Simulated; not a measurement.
# Mg(0001) + 1 ML Cl (hollow) / vacuum / Mg(0001): current against voltage, part 2 of 2

How does Mg(0001) + 1 ML Cl (hollow) / vacuum / Mg(0001) conduct as the bias rises, and where does the voltage fall?

unnamed code; plane-wave DFT, PBE, PAW files; relaxation of a short slab with its outermost layers held (the session's first sound run).

So far. Step 2 (Relaxing the junction's middle): The largest force component on a free atom ends at 0.023 eV/Å, under the tolerance of 0.03, after 3 steps.

**3. The bias sweep**

Bulk layers are now laid under and over the relaxed middle, so that the leads repeat exactly. The density is solved on a 7×7 mesh with one point along the slab's normal, since vacuum closes the cell; the transmission takes a finer 16×16 mesh, because tunnelling weighs small parts of the zone. The current is taken at 300 K, and the energy step of 0.036 eV resolves that Fermi function; the density is filled with the wider smearing of 0.1 eV, which the coarser mesh needs. The outer part of each lead acts as a reservoir. Both signs of the bias are run because the two electrodes differ.

This step: plane-wave DFT, PBE, PAW files; density and current solved under bias between two reservoirs (Landauer), middle relaxed in a short slab, bulk layers laid on.

System of this step: Mg(0001) + 1 ML Cl (hollow) / vacuum / Mg(0001). The cell holds 22 atoms: 21 Mg and 1 Cl. Cell: a = 3.209 Å, b = 3.209 Å, c = 69.853 Å, α = 90.0°, β = 90.0°, γ = 120.0°. It derives from Mg. Regions: left lead, 12 atoms (11 Mg and 1 Cl); right lead, 10 atoms (10 Mg). Vacuum lies along c.

input.yaml

```yaml
crystal:
  lattice:
    - [3.20927, 0.0, 0.0]
    - [-1.604635, 2.7793093476, 0.0]
    - [0.0, 0.0, 69.8530243175]
  atoms:
    - { symbol: Mg, position: [0.0, 0.0, 0.100210407] }
    - { symbol: Mg, position: [0.3333333333, 0.6666666667, 0.1375053563] }
    - { symbol: Mg, position: [0.0, 0.0, 0.1748003056] }
    - { symbol: Mg, position: [0.3333333333, 0.6666666667, 0.2120952549] }
    - { symbol: Mg, position: [0.0, 0.0, 0.2493902042] }
    - { symbol: Mg, position: [0.3333333333, 0.6666666667, 0.2866851535] }
    - { symbol: Mg, position: [0.0, 0.0, 0.3239801028] }
    - { symbol: Mg, position: [0.3333333333, 0.6666666667, 0.3612750521] }
    - { symbol: Mg, position: [0.0, 0.0, 0.3985700014] }
    - { symbol: Mg, position: [0.3333333333, 0.6666666667, 0.4355973735] }
    - { symbol: Mg, position: [0.0, 0.0, 0.4723568955] }
    - { symbol: Cl, position: [0.3333333333, 0.6666666667, 0.4951823709] }
    - { symbol: Mg, position: [0.0, 0.0, 0.5634458423] }
    - { symbol: Mg, position: [0.3333333333, 0.6666666667, 0.6014299986] }
    - { symbol: Mg, position: [0.0, 0.0, 0.6387249479] }
    - { symbol: Mg, position: [0.3333333333, 0.6666666667, 0.6760198972] }
    - { symbol: Mg, position: [0.0, 0.0, 0.7133148465] }
    - { symbol: Mg, position: [0.3333333333, 0.6666666667, 0.7506097958] }
    - { symbol: Mg, position: [0.0, 0.0, 0.7879047451] }
    - { symbol: Mg, position: [0.3333333333, 0.6666666667, 0.8251996944] }
    - { symbol: Mg, position: [0.0, 0.0, 0.8624946437] }
    - { symbol: Mg, position: [0.3333333333, 0.6666666667, 0.899789593] }
kpoints:
  mp_grid: { grid: [7, 7, 1] }
hamiltonian:
  xc: pbe
scf:
  occupations: { method: fermi_dirac, width: 0.1 }
  max_iter: 80
output:
  current_voltage:
    leads: [[3, 5], [17, 19]]
    bias: [0.5, -0.5, 1.0, -1.0]
    kmesh: [16, 16]
    de: 0.036
    electrode_ends: [11, 12]
  write_potential: true
  write_density: true
  volumetric_format: npy
  elf: true
```

The run is started by

```sh
$ dft run input.yaml --threads 8 --pin off --max-ram 14336MiB --backend cpu --events-out ev --progress --plain --runs-dir out
```

Numbers of over 12 decimals in the logs are rounded to 6 here.

The program printed:

```text
[...]
Crystal: 22 atoms, lattice volume = 623.058 Å³
Basis set: ecut = 420 eV, 12353 PW (Γ)
Bands: 131, of which v1, the nominal top of the filled ones, is band 109 counted from 1 (108 counted from 0)
Symmetry: 6 space group operations
[...]
k-points: 8 of 49 (time reversal used)
[...]
SCF iter   1: F=—  HF=-41481.780235 eV  |F-HF|=—  |Δ(HF+E_count)|=         —  Δρ=7.94e-3  dr2=3.37e2  ethr=1.77e-3  ⟨swp⟩=10.6  Hψ=4803  notcnv=0  defer=27
[...]
SCF iter   8: F=-41480.713556 eV  HF=-41480.713556 eV  |F-HF|=1.75e-8  |Δ(HF+E_count)|=   2.72e-9  Δρ=1.18e-6  dr2=2.78e-8  ethr=4.61e-11  ⟨swp⟩=14.8  Hψ=3786  notcnv=0
SCF 1 converged in 8 iterations: F = -41480.713556 eV  dr2 = 2.78e-8
[...]
bias +0 V, iteration  1: dr2 2.13e-2 eV, mean Fermi level 3.9510 eV
bias +0 V, iteration  2: dr2 2.11e-4 eV, mean Fermi level 3.9537 eV
bias +0 V, iteration  3: dr2 5.09e-5 eV, mean Fermi level 3.9539 eV
bias +0 V, iteration  4: dr2 8.45e-6 eV, mean Fermi level 3.9540 eV
bias +0 V, iteration  5: dr2 3.28e-7 eV, mean Fermi level 3.9540 eV
bias +0 V, iteration  6: dr2 1.79e-8 eV, mean Fermi level 3.9540 eV
bias +0.5 V, iteration  1: dr2 8.76e1 eV, mean Fermi level 3.9121 eV
bias +0.5 V, iteration  2: dr2 1.32e1 eV, mean Fermi level 3.9477 eV
bias +0.5 V, iteration  3: dr2 5.28e-2 eV, mean Fermi level 3.9458 eV
bias +0.5 V, iteration  4: dr2 2.13e-3 eV, mean Fermi level 3.9470 eV
bias +0.5 V, iteration  5: dr2 1.76e-4 eV, mean Fermi level 3.9470 eV
bias +0.5 V, iteration  6: dr2 4.59e-5 eV, mean Fermi level 3.9471 eV
bias +0.5 V, iteration  7: dr2 3.22e-6 eV, mean Fermi level 3.9471 eV
bias +0.5 V, iteration  8: dr2 3.49e-7 eV, mean Fermi level 3.9471 eV
bias +0.5 V, iteration  9: dr2 2.66e-8 eV, mean Fermi level 3.9471 eV
bias -0.5 V, iteration  1: dr2 8.31e-4 eV, mean Fermi level 3.9604 eV
bias -0.5 V, iteration  2: dr2 1.44e-4 eV, mean Fermi level 3.9617 eV
bias -0.5 V, iteration  3: dr2 5.95e-6 eV, mean Fermi level 3.9619 eV
bias -0.5 V, iteration  4: dr2 1.22e-6 eV, mean Fermi level 3.9620 eV
bias -0.5 V, iteration  5: dr2 1.76e-7 eV, mean Fermi level 3.9621 eV
bias -0.5 V, iteration  6: dr2 6.49e-9 eV, mean Fermi level 3.9621 eV
bias +1 V, iteration  1: dr2 1.97e-3 eV, mean Fermi level 3.9364 eV
bias +1 V, iteration  2: dr2 4.04e-4 eV, mean Fermi level 3.9382 eV
bias +1 V, iteration  3: dr2 5.71e-5 eV, mean Fermi level 3.9388 eV
bias +1 V, iteration  4: dr2 5.67e-6 eV, mean Fermi level 3.9391 eV
bias +1 V, iteration  5: dr2 2.05e-6 eV, mean Fermi level 3.9391 eV
bias +1 V, iteration  6: dr2 5.63e-8 eV, mean Fermi level 3.9391 eV
bias -1 V, iteration  1: dr2 2.57e-3 eV, mean Fermi level 3.9678 eV
bias -1 V, iteration  2: dr2 3.91e-4 eV, mean Fermi level 3.9689 eV
bias -1 V, iteration  3: dr2 1.56e-5 eV, mean Fermi level 3.9692 eV
bias -1 V, iteration  4: dr2 1.10e-6 eV, mean Fermi level 3.9694 eV
bias -1 V, iteration  5: dr2 2.10e-7 eV, mean Fermi level 3.9694 eV
bias -1 V, iteration  6: dr2 8.65e-9 eV, mean Fermi level 3.9694 eV
transmission: 141 of 1410 steps passed
transmission: 282 of 1410 steps passed
[...]
transmission: 1410 of 1410 steps passed
[...]
SCF converged after 8 iterations
Free energy (F): -41480.713556 eV
[...]
Internal energy: -41480.415702 eV  (E = F + TS)
E sigma→0 (E₀):  -41480.564629 eV
Entropy (-TS):   -0.297854 eV (-13.539 meV/atom)
Fermi energy:    3.951755 eV
[...]
--- Band table (eV; the first three rows and the last of 8) ---
  k-point 0: bands = [... 105 lower, 1.2792, 1.4565, 1.8455, 2.2727, 2.5508, 3.3133, 3.6889, 4.2784, ... 18 higher]
  k-point 1: bands = [... 105 lower, 1.3109, 1.8292, 2.2294, 2.6435, 2.9189, 3.6847, 4.0599, 4.6443, ... 18 higher]
  k-point 2: bands = [... 105 lower, 2.4470, 2.9118, 3.3524, 3.7332, 4.0199, 4.7126, 5.1048, 5.6027, ... 18 higher]
  k-point 7: bands = [... 105 lower, 4.2845, 4.2913, 4.3062, 4.3190, 4.3363, 4.4061, 4.4415, 4.5818, ... 18 higher]
--- Current–voltage curve ---
  leads      : [3, 5] from 7.00 to 27.84 and [17, 19] from 42.01 to 62.85 Å, reservoirs outside 20.26 and 49.59
  electrodes : end at 34.59 and 39.36 Å
  density    : 175 bands, filled at a thermal energy of 1.000e-1 eV; current at 300 K
  bias (V)   current (A)   every other point   every other energy   edges, levels   drop (V)   electrons moved   misfit (meV)   iterations
        +0      0.0000e0            0.0000e0             0.0000e0        0.0000e0     +0.000            0.00e0           44.7   6
      +0.5     3.0611e-7           3.0389e-7            3.0613e-7      1.4623e-10     +0.494           8.46e-3           44.8   9
      -0.5    -2.6688e-7          -2.5908e-7           -2.6694e-7      1.0078e-10     -0.495          -8.47e-3           43.1   6
        +1     6.0681e-7           6.0569e-7            6.0685e-7      4.1675e-11     +0.990           1.69e-2           45.0   6
        -1    -5.3523e-7          -5.2705e-7           -5.3531e-7      7.9402e-11     -0.989          -1.69e-2           41.0   6
  At 0 V the conductance is 6.5552e-7 S, 7.3493e12 S/m².
```

Elapsed: 3.5 min, on 8 threads of Arm Neoverse V2, shared host; peak memory 4 GiB; 22 min of CPU time.

Numbers from this step:

```
free energy                               : -41480.7136 eV
energy at zero smearing                   : -41480.5646 eV
Fermi energy                              : 3.952 eV
conductance at 0 V                        : 7.35e12 S/m²
conductance at 0 V per cell               : 0.008460 G₀
current at 0.5 V                          : 3.06e-7 A
voltage drop at 0.5 V                     : 0.4943 V
current at -0.5 V                         : -2.67e-7 A
voltage drop at -0.5 V                    : -0.4946 V
current at 1 V                            : 6.07e-7 A
voltage drop at 1 V                       : 0.9896 V
current at -1 V                           : -5.35e-7 A
voltage drop at -1 V                      : -0.9885 V
cell area                                 : 8.920 Å²
I/V at the lowest positive bias, per cell : 0.007902 G₀
```

Cell area 8.920 Å². The current through one cell, I by bias:

| bias (V) | current through one cell, I (μA) |
| --- | --- |
| -1.000 | -0.535 |
| -0.500 | -0.267 |
| 0.000 | 0 |
| 0.500 | 0.306 |
| 1.000 | 0.607 |

Curves for up to five of the biases; the window between the two Fermi levels is ±V/2. The transmission per spin, zone mean by energy, zero at the mean Fermi level; read off at these points:

| energy (eV) | 0 V | 0.5 V | -0.5 V | 1 V | -1 V |
| --- | --- | --- | --- | --- | --- |
| -0.792 | - | - | - | 0.00313 | 0.00327 |
| -0.720 | - | - | - | 0.00306 | 0.00281 |
| -0.648 | - | - | - | 0.00336 | 0.00318 |
| -0.612 | - | - | - | 0.00341 | 0.00305 |
| -0.540 | - | 0.00432 | 0.00345 | 0.00405 | 0.00356 |
| -0.468 | - | 0.00458 | 0.00377 | 0.00459 | 0.00407 |
| -0.396 | - | 0.00520 | 0.00439 | 0.00476 | 0.00428 |
| -0.360 | - | 0.00541 | 0.00448 | 0.00469 | 0.00422 |
| -0.288 | 0.00634 | 0.00576 | 0.00480 | 0.00535 | 0.00458 |
| -0.216 | 0.00688 | 0.00602 | 0.00518 | 0.00598 | 0.00523 |
| -0.144 | 0.00747 | 0.00660 | 0.00560 | 0.00654 | 0.00571 |
| -0.108 | 0.00776 | 0.00719 | 0.00607 | 0.00670 | 0.00571 |
| -0.036 | 0.00820 | 0.00754 | 0.00666 | 0.00677 | 0.00609 |
| 0.000 | 0.00840 | 0.00785 | 0.00680 | 0.00695 | 0.00634 |
| 0.036 | 0.00874 | 0.00824 | 0.00712 | 0.00705 | 0.00651 |
| 0.108 | 0.00942 | 0.00888 | 0.00773 | 0.00828 | 0.00750 |
| 0.144 | 0.00967 | 0.00917 | 0.00808 | 0.00909 | 0.00819 |
| 0.216 | 0.0104 | 0.00932 | 0.00845 | 0.00970 | 0.00832 |
| 0.288 | 0.0111 | 0.0103 | 0.00927 | 0.0104 | 0.00902 |
| 0.360 | - | 0.0115 | 0.0108 | 0.0113 | 0.00989 |
| 0.396 | - | 0.0120 | 0.0111 | 0.0116 | 0.0103 |
| 0.468 | - | 0.0131 | 0.0119 | 0.0124 | 0.0111 |
| 0.540 | - | 0.0139 | 0.0131 | 0.0150 | 0.0121 |
| 0.612 | - | - | - | 0.0147 | 0.0128 |
| 0.648 | - | - | - | 0.0151 | 0.0132 |
| 0.720 | - | - | - | 0.0169 | 0.0141 |
| 0.792 | - | - | - | 0.0179 | 0.0227 |

Open channels of the leads at 0 V, zone mean against energy, zero at the Fermi level:

| energy (eV) | channels left | channels right |
| --- | --- | --- |
| -0.288 | 0.848 | 0.848 |
| -0.252 | 0.824 | 0.824 |
| -0.216 | 0.871 | 0.871 |
| -0.180 | 0.895 | 0.895 |
| -0.144 | 0.941 | 0.941 |
| -0.108 | 0.941 | 0.941 |
| -0.072 | 0.941 | 0.941 |
| -0.036 | 0.941 | 0.941 |
| 0.000 | 0.918 | 0.918 |
| 0.036 | 1.06 | 1.06 |
| 0.072 | 1.06 | 1.06 |
| 0.108 | 0.965 | 0.965 |
| 0.144 | 0.941 | 0.941 |
| 0.180 | 1.08 | 1.08 |
| 0.216 | 1.01 | 1.01 |
| 0.252 | 1.01 | 1.01 |
| 0.288 | 1.01 | 0.965 |

The Hartree potential energy less that at 0 V, planar mean by z:

| z (Å) | 0.5 V (eV) | -0.5 V (eV) | 1 V (eV) | -1 V (eV) |
| --- | --- | --- | --- | --- |
| 2.5 | 0.111 | -0.122 | 0.224 | -0.237 |
| 5.0 | 0.226 | -0.230 | 0.451 | -0.458 |
| 7.5 | 0.242 | -0.240 | 0.483 | -0.482 |
| 10.0 | 0.243 | -0.241 | 0.484 | -0.482 |
| 12.5 | 0.243 | -0.244 | 0.484 | -0.487 |
| 15.0 | 0.243 | -0.242 | 0.484 | -0.484 |
| 17.5 | 0.242 | -0.236 | 0.483 | -0.474 |
| 20.0 | 0.241 | -0.236 | 0.482 | -0.472 |
| 22.5 | 0.242 | -0.240 | 0.482 | -0.480 |
| 25.0 | 0.241 | -0.240 | 0.481 | -0.480 |
| 27.5 | 0.241 | -0.241 | 0.482 | -0.482 |
| 30.0 | 0.239 | -0.239 | 0.477 | -0.478 |
| 32.5 | 0.239 | -0.238 | 0.478 | -0.477 |
| 35.0 | 0.149 | -0.148 | 0.299 | -0.294 |
| 37.5 | -0.187 | 0.192 | -0.372 | 0.386 |
| 40.0 | -0.252 | 0.253 | -0.506 | 0.504 |
| 42.5 | -0.254 | 0.255 | -0.510 | 0.508 |
| 45.0 | -0.255 | 0.256 | -0.512 | 0.510 |
| 47.5 | -0.255 | 0.257 | -0.512 | 0.514 |
| 50.0 | -0.252 | 0.257 | -0.505 | 0.514 |
| 52.5 | -0.252 | 0.258 | -0.505 | 0.514 |
| 55.0 | -0.256 | 0.258 | -0.514 | 0.514 |
| 57.5 | -0.259 | 0.258 | -0.517 | 0.514 |
| 60.0 | -0.256 | 0.258 | -0.511 | 0.514 |
| 62.5 | -0.255 | 0.258 | -0.512 | 0.514 |
| 65.0 | -0.246 | 0.239 | -0.488 | 0.477 |
| 67.5 | -0.134 | 0.122 | -0.260 | 0.247 |

Valence density in the ca plane at fractional y = 0.667, with atoms of Mg and Cl within 0.2 Å of it. It is the smooth field of the valence electrons, not physical close to the nuclei.

Values in e/Å³, 5 rows by 16 columns, each cell a mean:
```
 0  0  0  0  0  0  0  0  0  0  0  0  0  0  0  0
 0  0  0  0  0  0  0  0  0  0  0  0  0  0  0  0
 0  0  0  0  5  1  0  0  1  1  0  0  0  0  0  0
 1  0  0  0 10  3  0  0  1  1  0  0  0  0  0  1
 0  0  0  0  0  0  0  0  1  1  0  0  0  0  0  0
```
Columns run along c (16.0 Å, from fractional 0.37 to 0.60 of the cell), rows up along a (3.2 Å). Atoms in or near the plane, at fractional coordinates: Mg at (0.44, 0.33), Cl at (0.50, 0.33).

ELF in the ca plane at fractional y = 0.667, with atoms of Mg and Cl within 0.2 Å of it. It is the smooth field of the valence electrons, not physical close to the nuclei.

Ten even steps from '0' (0.00) to '9' (0.88), each cell a mean:
```
55541001356544567620002332100000245310014555
55541001356554566520001221100000245310013556
25553113565211246631026888642000246532235542
12566555662122115642259999985100146776666521
31577766651243314642369858996200147888876413
31477776651333413642379747997200147888876413
12566556652133215642269999985100146777666511
24653223565210146641137898852000146642345542
```
Columns run along c (16.0 Å, from fractional 0.37 to 0.60 of the cell), rows up along a (3.2 Å). Atoms in or near the plane, at fractional coordinates: Mg at (0.44, 0.33), Cl at (0.50, 0.33).

Electrostatic potential energy in the ca plane at fractional y = 0.667, with atoms of Mg and Cl within 0.2 Å of it. With pseudopotentials it is smooth inside the atoms' cores, unlike the true potential.

Ten even steps from '0' (-42 eV) to '9' (8 eV), each cell a mean:
```
99998778999999999987788999999999999887789999
99998778999999999987788999999999999887789999
89998888999888899988888888999999999988889998
78999999998743689999887434799999999999999986
37999999998300278999985000489999999999999973
37999999997300168999985000389999999999999972
68999999998632579999887312699999999999999986
89998888999877889988888878999999999988889998
```
Columns run along c (16.0 Å, from fractional 0.37 to 0.60 of the cell; values clipped at the 3rd and 97th percentile), rows up along a (3.2 Å). Atoms in or near the plane, at fractional coordinates: Mg at (0.44, 0.33), Cl at (0.50, 0.33).

The biased cycles converged, and the potential of a lead differs from one period to the next by at most 45 meV, within some hundredths of an eV as wanted.

By hand: at 1 V the transmission averages 0.00778 per spin between −V/2 and V/2, so I ≈ G0 T V = 7.748×10⁻⁵ S × 0.00778 × 1 V = 6.0e-7 A, against 6.1e-7 A from the program's sum.

**4. Slope of the curve**

This step: plane-wave DFT, PBE, PAW files; density and current solved under bias between two reservoirs (Landauer), differences of the sweep.

The dI/dV by differences by bias:

| bias (V) | dI/dV by differences (G0 a cell) |
| --- | --- |
| -0.750 | 0.00693 |
| -0.250 | 0.00689 |
| 0.250 | 0.00790 |
| 0.750 | 0.00776 |

Rectification, by row:

| \|V\| (V) | I(+V) / \|I(-V)\| |
| --- | --- |
| 0.5 | 1.147 |
| 1 | 1.134 |

**5. What came out**

* conductance at 0 V: 7.3e12 S/m²
* current density at -1 V: -6.00e12 A/m²
* current density at -0.5 V: -2.99e12 A/m²
* current density at 0.5 V: 3.43e12 A/m²
* current density at 1 V: 6.80e12 A/m²
* voltage drop at 1 V: 0.990 V

What this shows: The junction passes 6.8e12 A/m² at 1 V and has a conductance of 7.3e12 S/m² at 0 V. With 0.0085 G0 per surface cell the junction is in the tunnelling regime. 99.0 % of the bias falls between the cuts in the two leads at 1 V, the rest at the reservoirs. From 0.5 to 1 V in size, I/V changes by a factor of 0.99 on the positive branch (near linear) and 1.0 on the negative one (near linear). At ±1 V the current is 1.1 times larger when the lower lead has the higher Fermi level, and the half mesh gives the same sense (1.1). On every other k-point the current differs by up to 2.9 % (at -0.5 V), a sign, though no proof, that the mesh serves. After relaxation the Cl layer stands 1.6 Å over the lower face and 4.8 Å under the upper one. A full monolayer in a 1×1 cell is an idealisation; many of these adsorbates order at lower coverage.

[Logs are printed without paths, hosts, clocks, repeated set-up lines and the standing remarks that a program may print on its own settings, such as how far it seeks lower states.]

[Hosts, paths, dates, database ids (printed as entryN), source tags and the programs' standing remarks are cut or masked in the printed files.]
